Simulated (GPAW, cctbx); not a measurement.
## Bonding in Ni3Ge as X-rays see it

Aim: compute the bonding part of the density of Ni3Ge, find which reflections carry it, and see how it biases an ordinary refinement.

The structure was built from the Cu3Au structure type, with a starting volume within about 10 % of a database entry's, and then relaxed; it need not be the stable form. All numbers below are calculated.

## 1. Find the equilibrium geometry

The density hangs on the geometry, so cell and atoms are relaxed first, with the symmetry held. The cutoff is set higher than for the density because stress converges slowly with plane waves.

Settings: GPAW 26.7.0, PBE, 570 eV, 5×5×5 k-points, Fermi–Dirac width 0.1 eV, spin-polarised, BFGS to 0.03 eV/Å.

```text
cell
1.0
     3.507336107    0.000000000    0.000000000
     0.000000000    3.507336107    0.000000000
     0.000000000    0.000000000    3.507336107
Ge Ni
1 3
Direct
0.000000000 0.000000000 0.000000000
0.000000000 0.500000000 0.500000000
0.500000000 0.000000000 0.500000000
0.500000000 0.500000000 0.000000000
```

```console
$ OMP_NUM_THREADS=1 mpirun -n 4 gpaw python run.py > gpaw.log
```

```text
BFGS:    0      -27.403743        1.035855
BFGS:    1      -27.445985        0.852539
BFGS:    2      -27.539228        0.060161
BFGS:    3      -27.539836        0.004452
cell  3.5861 3.5861 3.5861  90.00 90.00 90.00
volume 46.118 A^3, largest force 0.000 eV/A, largest stress 0.06 GPa
```

After 3 steps the volume has changed by +6.9 % and the energy by -0.136 eV; the largest stress left is 0.06 GPa. It took 44 s on 4 cores of Arm Neoverse N1 (shared host), peak memory 0.79 GiB.

Relaxed structure: Pm-3m (no. 221), a = 3.5861 Å, b = 3.5861 Å, c = 3.5861 Å, α = 90.00°, β = 90.00°, γ = 90.00°.

| atom | mult. | x | y | z |
| --- | --- | --- | --- | --- |
| Ge1 | 1 | 0 | 0 | 0 |
| Ni1 | 3 | 0 | 1/2 | 1/2 |

## 2. The all-electron density

X-rays see the whole electron density, so the PAW density is rebuilt with its core regions. Subtracting spherical free atoms from the same code cancels the cores and leaves the deformation density Δρ, the part due to bonding.

Settings: PBE, 450 eV, 7×7×7 k-points, Fermi–Dirac width 0.1 eV, spin-polarised; primitive cell of 4 atoms.

```console
$ OMP_NUM_THREADS=1 mpirun -n 4 gpaw python run.py > gpaw.log
```

```text
|iter:   1|       0s |  -27.042219 | +0.44 |       |  +4.5049|
|iter:   2|       1s |  -26.817458 | -1.78 | -0.97 |  +4.3362|
|iter:   3|       3s |  -26.985295 | -2.00 | -1.05 |  +3.2116|
...
|iter:  10|      14s |  -27.451516c| -7.00 | -3.91 |  +0.0033|
|iter:  11|      16s |  -27.451523c| -6.70 | -4.25c|  +0.0006|
|iter:  12|      17s |  -27.451523c| -8.01c| -5.00c|  +0.0002|
```

```text
grid (36, 36, 36)  electrons 116.000  moved by bonding 0.518 e
deformation density beyond 0.5 A of the nuclei: max 0.274, min -0.090 e/A^3
atom        x       y       z   Voronoi charge  moment
Ge1    0.0000  0.0000  0.0000      0.241       0.00
Ni2    0.0000  0.5000  0.5000     -0.080       0.00
Ni3    0.5000  0.0000  0.5000     -0.080       0.00
Ni4    0.5000  0.5000  0.0000     -0.080       0.00
mean inner potential of superposed free atoms 27.206 V
total magnetic moment 0.000 muB
```

Deformation density in a plane through the shortest contact of the Ge atom at the origin, in 0.01 e/Å³ (clipped at ±99); x from -1.6 to 4.1 Å, y from 2.4 down to -2.4 Å:

```text
 -3   1   0  18   .   .   4   1  -1  -8   .   .  -6  -5   1   0
 -3   0  -1   4  13  10  -1   0  -1  -6  -9  -8  -9  -4   0   0
 -2  -1  -1   0   0   0  -1  -1  -2  -2  -3  -3  -3  -2  -1  -1
 -1  -2  -1   0   1   0  -1  -2  -2  -1   1   2   0  -1  -2  -1
 -1  -1  -2  -5  -6  -5  -3  -1  -1  -1   0   1  -1  -1  -1  -2
  0   0  -4  -9   .  -7  -7  -1   0   0  20   .  11  -1   0  -3
  1   1  -5  -5   .   .  -8  -1   1   4   .   .   .   0   1  -3
  0   0  -4  -9   .  -7  -7  -1   0   0  20   .  11  -1   0  -3
 -1  -1  -2  -5  -6  -5  -3  -1  -1  -1   0   1  -1  -1  -1  -2
 -1  -2  -1   0   1   0  -1  -2  -2  -1   1   2   0  -1  -2  -1
 -2  -1  -1   0   0   0  -1  -1  -2  -2  -3  -3  -3  -2  -1  -1
 -3   0  -1   4  13  10  -1   0  -1  -6  -9  -8  -9  -4   0   0
 -3   1   0  18   .   .   4   1  -1  -8   .   .  -6  -5   1   0
```

Atoms in or within 0.15 Å of the plane: Ge (0.0, 0.0), Ni (2.5, 0.0) Å. Dots mark points within about 0.45 Å of a nucleus; large values next to them are atomic features.

Ni gains most (-0.08 e) and Ge loses most (+0.24 e), which isn't the order of electronegativity: valence and coordination count too, and Voronoi cells cut space at the midplane whatever the atoms' sizes. Such charges fall far short of formal ones, since overlapping free atoms already put density on their neighbours. Along the shortest contact from the Ge atom at the map's origin, Ge–Ni at 2.54 Å, Δρ is +0.01 e/Å³ at the midpoint; the highest value on the line, +0.14, lies at the edge of the range, 0.5 Å from Ni, and is an atomic rather than a bond feature: little piles up between the atoms. At the midpoints of other shortest contacts it is +0.01 (Ni–Ni, 2.54 Å) e/Å³. Point values carry grid noise of about 0.01 e/Å³. The moments given at the start die out. The run needed 12 iterations, 29 s.

## 3. Structure factors

The Fourier components of Δρ, added to those of the free atoms, give the static X-ray structure factors; the Mott–Bethe relation turns them into the Fourier components V of the potential that fast electrons feel.

```text
static structure factors of the conventional cell: F in electrons, V (Mott-Bethe) in volts
   h  k  l      d  |F| table  |F| free   |F| DFT   change   |V| free  |V| DFT  change %
   0  1  0  3.5861     3.565     3.587     3.354   -0.233     0.528    0.826     56.5
   0  1  1  2.5358     3.411     3.491     3.335   -0.155     0.325    0.425     30.5
   1  1  1  2.0704    86.172    85.772    85.848    0.076    12.879   12.846     -0.2
   0  2  0  1.7931    81.073    80.634    80.592   -0.042    11.301   11.314      0.1
   0  2  1  1.6038     3.462     3.488     3.427   -0.060     0.131    0.146     11.7
   1  2  1  1.4640     3.480     3.488     3.485   -0.002     0.109    0.110      0.5
   0  2  2  1.2679    66.403    66.195    66.287    0.093     7.957    7.942     -0.2
   1  2  2  1.1954     3.444     3.424     3.461    0.037     0.082    0.077     -6.4
   0  3  0  1.1954     3.444     3.424     3.445    0.021     0.082    0.079     -3.6
   0  3  1  1.1340     3.408     3.382     3.398    0.016     0.079    0.077     -2.7
   1  3  1  1.0812    58.867    58.771    58.839    0.068     6.650    6.642     -0.1
   2  2  2  1.0352    56.778    56.704    56.737    0.033     6.316    6.312     -0.1
   0  3  2  0.9946     3.255     3.214     3.240    0.026     0.077    0.075     -3.3
   1  3  2  0.9584     3.193     3.147     3.176    0.029     0.078    0.075     -3.4
```

The largest X-ray change is -0.23 e on 010, 6.5 % of |F|. For electrons V goes as (Z − F)/g², so a change of F counts against Z − F, which is small at low angle and wherever the atoms' terms cancel: |V| of 010 moves by +56.5 % (0.53 to 0.83 V) against -6.5 % in |F|. The last three rows change by 0.03 e or less, against 0.23 e at the top: the effect is concentrated at low angle. The tabulated Hartree–Fock atoms differ from the free DFT atoms by up to 0.44 e, so the choice of reference atom matters too.

## 4. The functional ladder

The same geometry is run with other functionals, to see whether the bonding signal is larger than the spread between approximations. Free atoms are LDA for LDA and PBE otherwise; meta-GGAs and hybrids keep PBE cores. Any other changed setting is in the row's label.

```csv
run,ΔF 010 (e),ΔF 011 (e),ΔF 022 (e),q(Ni) (e),moved (e),time
PBE,-0.233,-0.155,+0.093,-0.080,0.518,29 s
LDA,-0.236,-0.156,+0.074,-0.082,0.504,24 s
r2SCAN,-0.242,-0.166,+0.132,-0.079,0.548,83 s
```

At the base's settings ΔF(010) spans -0.242 to -0.233 e, a spread of 4 % of the PBE value; over the three listed reflections the spread is at most 62 %, so the sign holds and the size hangs on the functional. Times are from shared hosts.

## 5. What a spherical-atom refinement makes of it

Routine crystallography fits spherical atoms. To see the bias, intensities are simulated from tabulated atoms plus the DFT change ΔF, so that bonding alone can misfit (1550 reflections of the full sphere, merged to the counts below, to 0.5 Å, 1.5 % proportional noise plus counting noise, assumed isotropic U as listed, Δρ smeared by the mean U) and refined with cctbx over different ranges.

| range | data | R1 | GooF | U Ge1 (true 0.0075) | U Ni1 (true 0.0079) | largest shift (Å) | Δρ max, min (e/Å³) |
| --- | --- | --- | --- | --- | --- | --- | --- |
| all data | 62 | 0.0040 | 1.17 | 0.0075 | 0.0079 | 0.0000 | 0.28, -0.19 |
| low resolution, d > 0.84 | 19 | 0.0038 | 1.38 | 0.0075 | 0.0079 | 0.0000 | 0.11, -0.10 |
| high order, d < 0.75 | 39 | 0.0047 | 1.05 | 0.0074 | 0.0078 | 0.0000 | 0.16, -0.20 |
| occupancies free, d > 0.7 | 28 | 0.0037 | 1.13 | 0.0075 | 0.0081 | 0.0000 | 0.10, -0.09 |

With all data GooF is 1.17, diluted by the many high-angle data; the misfit shows at low resolution; the top residual peak lies 0.45 Å from Ni and 2.24 Å from Ni. No U is off by more than 3 s.u. at low resolution. Symmetry fixes every coordinate, so the shifts are zero by construction. With Ge1 held at 1 and the scale free, the other occupancies refine to Ni1 1.004(0.001), on sites that are all full: they absorb part of the misfit, and only ratios to the fixed site mean anything.

## 6. Answer

Bonding moves 0.52 e in the primitive cell of Ni3Ge and changes the structure factors of the conventional cell in the table above by at most 0.23 e (010, 6.5 %). The shortest bond, Ge–Ni, has Δρ = +0.01 e/Å³ at its midpoint. At the base's settings ΔF(010) spans -0.242 to -0.233 e, a spread of 4 % of the PBE value; over the three listed reflections the spread is at most 62 %, so the sign holds and the size hangs on the functional. With all data GooF is 1.17, diluted by the many high-angle data. Limits: static density, frozen cores, no spin–orbit coupling.

[Outputs are excerpts: Python notices, other lines and further rows are left out; steps that failed or that the build refused (PBEsol, TPSS) are not shown.]

[Logs are printed without paths, hosts, clocks, repeated set-up lines and the standing remarks that a program may print on its own settings, such as how far it seeks lower states.]
